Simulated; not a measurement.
# Simulated STM of 1T-HgI2, 2 layers, AB

Aim: Tersoff-Hamann images and vacuum spectra of 1T-HgI2, 2 layers, AB.

Method: plane-wave DFT, LDA, built-in PAW, in the first sound run; inputs show where later runs differ.

Report form: the programs' logs are mostly left out.

## (1) Starting point

The cell holds 6 atoms: 4 I and 2 Hg. Its edges and angles: a = 3.708 Å, b = 3.708 Å, c = 50.242 Å, α = 90.0°, β = 90.0°, γ = 120.0°. Vacuum lies along c.

## (2) Relaxing the slab

The starting cell is a guess, so the in-plane lattice and the atoms are relaxed first, with the slab cut off from its images along the normal.

The input, input.yaml:

```yaml
crystal:
  lattice:
    - [3.707964, 0.0, 0.0]
    - [-1.853982, 3.2111910203, 0.0]
    - [0.0, 0.0, 50.2421094175]
  atoms:
    - { symbol: I, position: [0.6666666667, 0.3333333333, 0.4040435451] }
    - { symbol: Hg, position: [0.0, 0.0, 0.4356012836] }
    - { symbol: I, position: [0.3333333333, 0.6666666667, 0.4671590222] }
    - { symbol: I, position: [0.0, 0.0, 0.5328409778] }
    - { symbol: Hg, position: [0.3333333333, 0.6666666667, 0.5643987164] }
    - { symbol: I, position: [0.6666666667, 0.3333333333, 0.5959564549] }
  periodic: [true, true, false]
kpoints:
  mp_grid: { grid: [9, 9, 1] }
hamiltonian:
  xc: lda
scf:
  occupations: { method: fermi_dirac, width: 0.05 }
  convergence: { dr2_threshold: 1.0e-09 }
relax:
  f_tol: 0.015
  max_steps: 90
  cell: {}
output:
  write_potential: true
  write_density: true
  volumetric_format: npy
```

Run with:

```
$ dft run input.yaml --threads 2 --pin off --max-ram 3072MiB --backend cpu --events-out ev --progress --plain --runs-dir out
```

Run time: 5.6 min. Hardware: 2 threads of Arm Neoverse N1, shared host; peak memory 1.2 GiB; 11 min of CPU time.

The steps of the relaxation:

```
step  energy less that of the first step (eV)  largest force component (eV/Å)  volume (Å³)
   1                                   0.0000                          3.8185       598.23
   2                                  -2.5564                          1.0672       623.75
   3                                  -3.4615                          0.4354       684.70
   4                                  -3.7185                          0.0712       746.92
   5                                  -3.7432                          0.0312       756.05
   6                                  -3.7434                          0.0214       756.69
   7                                  -3.7435                          0.0026       756.85
  8*                                  -3.7702                          0.0018       756.85
   9                                  -3.7731                          0.0031       764.26
  10                                  -3.7733                          0.0084       768.10
 11*                                  -3.7739                          0.0084       768.10
```

Relaxation steps marked * repeat the geometry before them on a plane-wave basis chosen anew for their cell, so energy and pressure can jump there.

Forces are held to the 12 operations that the run works with; a distortion that breaks them can't arise in this run.

```
cell as run  before  after   change
      a (Å)   3.708  4.202  +13.3 %
      b (Å)   3.708  4.202  +13.3 %
```

The atoms that moved most (Å, along periodic axes as changes of fractional coordinates times the final cell, across vacuum about the mean position):

```
atom     dx     dy      dz  length
  I6  0.000  0.000   0.200   0.200
  I1  0.000  0.000  -0.200   0.200
 Hg2  0.000  0.000  -0.080   0.080
 Hg5  0.000  0.000   0.080   0.080
  I4  0.000  0.000  -0.045   0.045
  I3  0.000  0.000   0.045   0.045
```

Final coordinates:

```cif
data_structure
_symmetry_space_group_name_H-M 'P 1'
_symmetry_Int_Tables_number 1
_cell_length_a 4.2016
_cell_length_b 4.2016
_cell_length_c 50.2421
_cell_angle_alpha 90.000
_cell_angle_beta 90.000
_cell_angle_gamma 120.000
_cell_volume 768.10
loop_
_atom_site_label
_atom_site_type_symbol
_atom_site_fract_x
_atom_site_fract_y
_atom_site_fract_z
_atom_site_occupancy
I1 I 0.66667 0.33333 0.40007 1
Hg2 Hg 0.00000 0.00000 0.43401 1
I3 I 0.33333 0.66667 0.46806 1
I4 I 0.00000 0.00000 0.53194 1
Hg5 Hg 0.33333 0.66667 0.56599 1
I6 I 0.66667 0.33333 0.59993 1
```

The lattice constant a goes from 3.708 to 4.202 Å.

## (3) Band densities for the images

This step: plane-wave DFT, LDA, built-in PAW; Tersoff-Hamann images.

In the Tersoff-Hamann model the current follows the density of the states between the Fermi level and the bias, at the tip's place. That density is a faint tail, so the mesh is dense, empty bands are added and converged tightly, and narrow windows give the spectrum.

The cell differs from the one that the last finished run ended in (c 50.242 → 27.041 Å).

The input, input.yaml:

```yaml
crystal:
  lattice:
    - [4.2015628974, 0.0, 0.0]
    - [-2.1007814487, 3.6386602047, 0.0]
    - [0.0, 0.0, 27.0413231381]
  atoms:
    - { symbol: I, position: [0.6666666667, 0.3333333333, 0.3143337313] }
    - { symbol: Hg, position: [0.0, 0.0, 0.3773918587] }
    - { symbol: I, position: [0.3333333333, 0.6666666667, 0.4406552621] }
    - { symbol: I, position: [0.0, 0.0, 0.5593447379] }
    - { symbol: Hg, position: [0.3333333333, 0.6666666667, 0.6226081413] }
    - { symbol: I, position: [0.6666666667, 0.3333333333, 0.6856662687] }
kpoints:
  mp_grid: { grid: [18, 18, 1] }
hamiltonian:
  xc: lda
scf:
  occupations: { method: fermi_dirac, width: 0.05 }
  convergence: { dr2_threshold: 1.0e-09 }
  n_extra_bands: 13
efield:
  axis: 3
  dipole_correction: true
  ramp_position: 0.97
  ramp_width: 0.06
output:
  band_densities:
    - { e_range: [-1.0, 0] }
    - { e_range: [-1.5, 0] }
    - { e_range: [-2.5, 0] }
    - { e_range: [0, 1.0] }
    - { e_range: [0, 1.5] }
    - { e_range: [0, 2.5] }
    - { e_range: [-3.0, -2.8] }
    - { e_range: [-2.8, -2.6] }
    - { e_range: [-2.6, -2.4] }
    - { e_range: [-2.4, -2.2] }
    - { e_range: [-2.2, -2.0] }
    - { e_range: [-2.0, -1.8] }
    - { e_range: [-1.8, -1.6] }
    - { e_range: [-1.6, -1.4] }
    - { e_range: [-1.4, -1.2] }
    - { e_range: [-1.2, -1.0] }
    - { e_range: [-1.0, -0.8] }
    - { e_range: [-0.8, -0.6] }
    - { e_range: [-0.6, -0.4] }
    - { e_range: [-0.4, -0.2] }
    - { e_range: [-0.2, 0.0] }
    - { e_range: [0.0, 0.2] }
    - { e_range: [0.2, 0.4] }
    - { e_range: [0.4, 0.6] }
    - { e_range: [0.6, 0.8] }
    - { e_range: [0.8, 1.0] }
    - { e_range: [1.0, 1.2] }
    - { e_range: [1.2, 1.4] }
    - { e_range: [1.4, 1.6] }
    - { e_range: [1.6, 1.8] }
    - { e_range: [1.8, 2.0] }
    - { e_range: [2.0, 2.2] }
    - { e_range: [2.2, 2.4] }
    - { e_range: [2.4, 2.6] }
    - { e_range: [2.6, 2.8] }
    - { e_range: [2.8, 3.0] }
  band_residual_tolerance: 0.0001
  dos: { projected: true, e_range: [-5, 4] }
  write_potential: true
  write_density: true
  volumetric_format: npy
```

It took 2.3 min on 2 threads; peak memory 1.3 GiB; 4.5 min of CPU time.

Numbers from this step:

```yaml
dipole_along_the_normal: 7.61e-6 e·Å
decay_constant_at_minus_1_v: 1.414 Å⁻¹
decay_constant_at_minus_1p5_v: 1.451 Å⁻¹
decay_constant_at_minus_2p5_v: 1.452 Å⁻¹
decay_constant_at_plus_1_v: 1.380 Å⁻¹
decay_constant_at_plus_1p5_v: 1.206 Å⁻¹
decay_constant_at_plus_2p5_v: 1.094 Å⁻¹
```

Tip height over the top atom over a1 and a2. Constant current at the density 8.598e-05 e/Å^3, sample bias +1.5 V.

Ten even steps from '0' (2.86 Å) to '9' (3.07 Å), each cell a mean:
```
555556666666665566666666655555
555555555554444445555555555555
665555444433333334444555566666
665554433222222223344556666666
665544322111111223345566677776
665543211000001123455667777777
765433210000001234556778888877
765432100000012345667888888887
765432100001123456778899999887
765432111112234567889999999887
765432211223455678899999999887
765433222344567788999999999887
765443333455678899999999999887
765544444566788999999999999887
765544555677889999999999999887
665555566778899999999999999887
665555667788999999999999998877
665556677888999999999999988776
655566677888999999999998887776
555566677888888888888888877666
555566677777888888888777776665
555566666777777777777776666655
```
Columns: a1 from 0 to 0.967; rows upwards: a2 from 0 to 0.967.

Tip height over the top atom over a1 and a2. Constant current at the density 6.955e-07 e/Å^3, sample bias +1.5 V.

Ten even steps from '_' (4.951 Å) to '@' (5.042 Å), each cell a mean:
```
@@@@@@@@%%%%##****++====------------====++****##%%%%@@@@@@@@
@@@@@@%%####**++++==----::::::::----====++**####%%%%@@@@@@@@
@@%%%%####**++====--::::::..::::::--====++**####%%%%@@@@@@@@
%%%%##****++==--::::............::----==++**####%%%%%%%%%%%%
####**++++==--::....________....::----==++****####%%%%%%%%%%
****++====--::....__________....::--====++****##############
++++==----::..______________....::--====++******########****
++==----::....______________..::::--====++****************++
==----::::..______________..::::----==++++++**********++++==
==--::::......______......::::----====++++++++++++++++++====
----::::::............::::::----======++++++++++++++++======
--------::::::::::::::------============++++++++++==========
====------------------==================++++++++============
==========================++++++====================++++++==
++++++++++++++++++++++++++++++++++++========++++++++++++++++
************************++++++++++++======++++++++++++******
####################******++++++++++====++++++++++******####
%%%%%%%%%%%%%%%%######****++++++++======++++++******######%%
%%@@@@@@@@%%%%%%######****++++++======++++++******####%%%%%%
@@@@@@@@@@@@%%%%####****++++++========++++++****####%%%%@@@@
@@@@@@@@@@%%%%%%##****++++============++++****####%%%%@@@@@@
@@@@@@@@@@%%%%##****++++======----======++****##%%%%@@@@@@@@
```
Columns: a1 from 0 to 0.967; rows upwards: a2 from 0 to 0.967.

Tip height over the top atom over a1 and a2. Constant current at the density 2.185e-06 e/Å^3, sample bias +2.5 V.

Ten even steps from '0' (4.956 Å) to '9' (5.047 Å), each cell a mean:
```
333333334444444444444433333333
333333333333333333333333333333
333333322222222222223333333333
433332221111111112222333344444
433322211100000111223334444444
443322110000000112233444555554
443321100000000122334555566555
443321100000001223445566666655
543221000000112334556677777665
543221100001123445667788877766
543221111112234556778888887766
543321111223345677889999888766
543322222234456778899999988766
543322223344567789999999988765
443332333455677899999999887765
443333334556778899999998877655
433333344566778899999988776654
433333445566778888888887766544
333333445566777888888776665544
333334445566677777777665554443
333334444555666666666555444333
333333444445555555555444443333
```
Columns: a1 from 0 to 0.967; rows upwards: a2 from 0 to 0.967.

Tip height over the top atom over a1 and a2. Constant current at the density 2.092e-07 e/Å^3, sample bias -1 V.

Ten even steps from '_' (4.83 Å) to '@' (5.14 Å), each cell a mean:
```
______....::----====++++++++****++++++++====--::::....______
____....::::----======++++++++++++======----::::......______
......::::::------====================------::::............
::::::::----------==============------------::::::::::::::::
------------------------------------------------------------
========------------------------------======================
++==========------------------==========++++++++++++++++++++
++++++======----------------======++++++++******************
**++++++======----------======++++********##############****
****++++====----------======++++****######%%%%%%%%%%########
****++++====--------======++****######%%%%%%%%%%%%%%%%%%####
****++======------====++++****####%%%%@@@@@@@@@@@@%%%%%%####
**++++====--------====++****####%%%%@@@@@@@@@@@@@@@@%%%%####
++++====--------====++++**####%%%%@@@@@@@@@@@@@@@@%%%%####**
++==------------====++****##%%%%@@@@@@@@@@@@@@@@@@%%%%##****
==----::::::----==++++**####%%%%@@@@@@@@@@@@@@@@%%%%##****++
--::::::::::::--==++++**####%%%%@@@@@@@@@@@@%%%%####**++++==
::::......::::--==++****####%%%%@@@@@@@@@@%%%%####**++====--
..........::::--==++****####%%%%%%%%%%%%%%####****++==----::
________..::::--==++++**######%%%%%%%%######**++++==--::....
________..::::--==++++****############******++====--::....__
________..::::--====++++****************++++==----::..______
```
Columns: a1 from 0 to 0.967; rows upwards: a2 from 0 to 0.967.

Density over a1 and a2. Constant height 5 Å over the top atom, sample bias +1.5 V.

Values in units of 1e-7 e/Å³, 12 rows by 16 columns, each cell a mean:
```
7.6 7.5 7.4 7.2 7.0 6.8 6.7 6.6 6.6 6.7 6.9 7.1 7.3 7.5 7.6 7.6
7.5 7.3 7.2 6.9 6.7 6.6 6.5 6.5 6.5 6.7 6.9 7.1 7.3 7.4 7.5 7.5
7.2 7.1 6.9 6.6 6.5 6.3 6.3 6.3 6.5 6.7 6.9 7.1 7.3 7.4 7.4 7.4
7.0 6.8 6.6 6.4 6.3 6.2 6.2 6.3 6.5 6.7 6.9 7.1 7.2 7.3 7.2 7.2
6.8 6.6 6.5 6.3 6.3 6.3 6.3 6.4 6.6 6.8 6.9 7.0 7.1 7.1 7.0 6.9
6.7 6.6 6.5 6.4 6.4 6.4 6.5 6.6 6.7 6.8 6.9 7.0 7.0 7.0 6.9 6.8
6.7 6.7 6.6 6.6 6.6 6.6 6.7 6.8 6.8 6.9 6.9 6.9 6.9 6.9 6.9 6.8
6.9 6.9 6.9 6.9 6.9 6.9 6.9 6.9 6.9 6.9 6.9 6.9 6.9 6.9 6.9 6.9
7.2 7.2 7.2 7.2 7.1 7.1 7.1 7.0 6.9 6.9 6.9 6.9 7.0 7.0 7.1 7.1
7.4 7.4 7.4 7.4 7.3 7.2 7.1 7.0 6.9 6.9 6.9 7.0 7.0 7.1 7.2 7.3
7.6 7.6 7.5 7.4 7.3 7.2 7.0 6.9 6.9 6.9 6.9 7.0 7.2 7.3 7.4 7.5
7.7 7.6 7.5 7.4 7.2 7.1 6.9 6.8 6.8 6.8 6.9 7.1 7.2 7.4 7.5 7.6
```
Columns: a1 from 0 to 0.967; rows upwards: a2 from 0 to 0.967.

The local density of states 4 A over the top atom by energy, zero at the Fermi level of the run, which the smearing sets inside the gap; values in e/(Å³ eV):

```
energy (eV)  mean over the cell  over I (atom 6)  over Hg (atom 5)
      -2.90              2.0e-6           3.7e-6            1.3e-6
      -2.70              3.2e-6           6.3e-6            1.6e-6
      -2.50              3.2e-6           6.4e-6            1.6e-6
      -2.30              7.3e-6           1.3e-5            4.2e-6
      -2.10              3.6e-6           5.7e-6            2.3e-6
      -1.90              1.2e-5           1.8e-5            8.2e-6
      -1.70              5.5e-6           8.0e-6            3.8e-6
      -1.50              1.1e-5           2.0e-5            7.1e-6
      -1.30              1.3e-5           2.7e-5            7.5e-6
      -1.10              7.1e-6           1.4e-5            4.1e-6
      -0.90              1.1e-5           1.8e-5            7.6e-6
      -0.70              7.0e-6           1.4e-5            5.0e-6
      -0.50              1.6e-8          3.6e-10            1.3e-9
      -0.30                   0                0                 0
      -0.10                   0                0                 0
       0.10                   0                0                 0
       0.30                   0                0                 0
       0.50              1.3e-6           9.7e-7            5.8e-7
       0.70              2.0e-6           1.6e-6            1.1e-6
       0.90              2.4e-6           2.1e-6            1.4e-6
       1.10              1.2e-5           1.3e-5            1.0e-5
       1.30              1.1e-5           1.1e-5            9.9e-6
       1.50              1.2e-5           1.5e-5            1.2e-5
       1.70              2.7e-5           4.2e-5            2.0e-5
       1.90              2.7e-5           3.3e-5            2.4e-5
       2.10                   0                0                 0
       2.30                   0                0                 0
       2.50                   0                0                 0
       2.70                   0                0                 0
       2.90                   0                0                 0
```

States from -1.5 to 0 eV. The planar mean of the window's density by height over the top atom:

```
height over the top atom (Å)  planar mean of the window's density (e/Å³)
                        1.50                                      0.0101
                        1.75                                     0.00528
                        2.00                                     0.00269
                        2.25                                     0.00134
                        2.50                                      6.6e-4
                        2.75                                      3.2e-4
                        3.00                                      1.6e-4
                        3.25                                      7.7e-5
                        3.50                                      3.7e-5
                        3.75                                      1.8e-5
                        4.00                                      8.7e-6
                        4.25                                      4.2e-6
                        4.50                                      2.0e-6
                        4.75                                      9.9e-7
                        5.00                                      4.8e-7
                        5.25                                      2.3e-7
                        5.50                                      1.1e-7
                        5.75                                      5.5e-8
                        6.00                                      2.7e-8
                        6.25                                      1.3e-8
                        6.50                                      6.5e-9
                        6.75                                      3.2e-9
                        7.00                                      1.6e-9
```

Projected DOS per atom over height of the atomic layer and energy from the Fermi level. Layers: I Hg I I Hg I from below.

Ten even steps from '_' (0.00 states/eV) to '@' (1.96 states/eV), each cell a mean:
```
____________
____________
____________
____________
____________
::--::::--::
::==::::==::
....____....
____________
____________
____________
%%..@@@@..%%
@@..@@@@..@@
@@..****..@@
**__++++__**
@@__%%%%__@@
##__####__##
--__====__--
==__====__==
..__::::__..
____________
..::....::..
```
Columns: height of the atomic layer (Å) from 8.5 to 18.5 (not evenly spaced); rows upwards: energy from the Fermi level (eV) from -4.97 to 3.92.

Band density in the ca plane at fractional y = 0.000, with atoms of Hg and I within 0.2 Å of it.

Values in units of 1e-2 Å⁻³, 6 rows by 16 columns, each cell a mean:
```
0.0 0.0 0.0 0.0 0.0 0.0 0.2 0.2 4.0 4.8 0.2 0.2 2.7 7.5 7.7 2.3
0.0 0.0 0.0 0.0 0.0 0.1 0.9 1.5 0.5 0.5 1.5 1.0 0.9 4.7 4.1 0.6
0.0 0.0 0.0 0.0 0.0 0.2 2.0 3.9 0.9 1.0 4.0 2.5 0.3 0.6 0.5 0.1
0.0 0.0 0.0 0.0 0.0 0.2 1.7 3.3 0.7 0.8 3.4 2.2 0.3 1.2 1.0 0.1
0.0 0.0 0.0 0.0 0.0 0.1 0.6 0.9 0.9 1.0 0.9 0.7 1.3 6.1 5.6 1.0
0.0 0.0 0.0 0.0 0.0 0.0 0.1 0.1 4.6 5.7 0.1 0.1 3.1 7.7 8.1 2.8
```
Columns run along c (16.0 Å, from fractional 0.05 to 0.64 of the cell), rows up along a (4.2 Å). Atoms in or near the plane, at fractional coordinates: Hg at (0.38, 0.00), I at (0.56, 0.00).

Band density in the ca plane at fractional y = 0.000, with atoms of Hg and I within 0.2 Å of it.

Values in Å⁻³, 6 rows by 16 columns, each cell a mean:
```
0.00 0.00 0.00 0.00 0.00 0.00 0.00 0.00 0.08 0.09 0.01 0.01 0.05 0.13 0.14 0.04
0.00 0.00 0.00 0.00 0.00 0.00 0.02 0.03 0.01 0.01 0.03 0.02 0.02 0.09 0.08 0.01
0.00 0.00 0.00 0.00 0.00 0.01 0.04 0.07 0.02 0.02 0.07 0.05 0.01 0.01 0.01 0.00
0.00 0.00 0.00 0.00 0.00 0.00 0.04 0.06 0.02 0.01 0.06 0.04 0.01 0.02 0.02 0.00
0.00 0.00 0.00 0.00 0.00 0.00 0.01 0.02 0.02 0.02 0.02 0.02 0.03 0.11 0.10 0.02
0.00 0.00 0.00 0.00 0.00 0.00 0.00 0.00 0.09 0.11 0.00 0.00 0.06 0.14 0.14 0.05
```
Columns run along c (16.0 Å, from fractional 0.05 to 0.64 of the cell), rows up along a (4.2 Å). Atoms in or near the plane, at fractional coordinates: Hg at (0.38, 0.00), I at (0.56, 0.00).

Band density in the ca plane at fractional y = 0.000, with atoms of Hg and I within 0.2 Å of it.

Ten steps, logarithmic in the rise over the least value, from '0' (0.00 Å⁻³) to '9' (0.30 Å⁻³), each cell a mean:
```
00000000000000011222335899743322357998989864
00000000000000012334445777644443346899999853
00000000000000123456655444455655445789988643
00000000000000124567776434567776544567776433
00000000000000134678876544578887543344544334
00000000000000235678887544578887643334443334
00000000000000134677876534567876543455655434
00000000000000123566665434456665444678887543
00000000000000112345554566555554346799998753
00000000000000011233335899754333347898899863
00000000000000011122234899743222357999999864
```
Columns run along c (16.0 Å, from fractional 0.05 to 0.64 of the cell), rows up along a (4.2 Å). Atoms in or near the plane, at fractional coordinates: Hg at (0.38, 0.00), I at (0.56, 0.00).

Over the biases and setpoints the corrugation runs from 0.091 to 0.81 Å.

[end of part 1 of 2]

[Logs are printed without paths, hosts, clocks, repeated set-up lines and the standing remarks that a program may print on its own settings, such as how far it seeks lower states.]

[Hosts, paths, dates, database ids (printed as entryN), source tags and the programs' standing remarks are cut or masked in the printed files.]
